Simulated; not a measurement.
# Calculated records

## BiSb (model cell, started as rocksalt type): the cell at rest

Symmetry: Fm-3m, No. 225, cubic system. Conventional cell: a = 6.396 Å, b = 6.396 Å, c = 6.396 Å, α = 90.00°, β = 90.00°, γ = 90.00°. Sb has 6 Bi at 3.20 Å nearest. Bi has 6 Sb at 3.20 Å nearest. Farther neighbours are not listed.

```yaml
method: DFT PBE, scalar-relativistic, plane waves, PAW
program: unnamed code
settings_of_one_run: cutoff 420 eV, 12×12×12 k-mesh, Methfessel-Paxton occupations, smearing width 0.2 eV
cost: 4 runs, 13 s in all on 4 threads of Arm Neoverse V2, shared host (the runs of this entry)
notes: The structure was built from a prototype and need not be the compound’s stable phase. Spin-orbit coupling is left out, which can matter for the heavy elements here. The starting cell was built on a prototype and not taken from a measurement, so the phase need not exist.
space_group_after_relaxation_within_0p01_a: Fm-3m
lattice_constant_a: 6.396 Å
lattice_constant_b: 6.396 Å
lattice_constant_c: 6.396 Å
volume_per_atom: 32.7 Å³
```

The forces vanish by symmetry and the pressure is -0.008 GPa, within the tolerances set. The cell now holds 32.70 Å³/atom. The relaxation keeps the symmetry of its start, so it says nothing on stability against lower symmetry.

[Logs are printed without paths, hosts, clocks, repeated set-up lines and the standing remarks that a program may print on its own settings, such as how far it seeks lower states.]

[Hosts, paths, dates, database ids (printed as entryN), source tags and the programs' standing remarks are cut or masked in the printed files.]
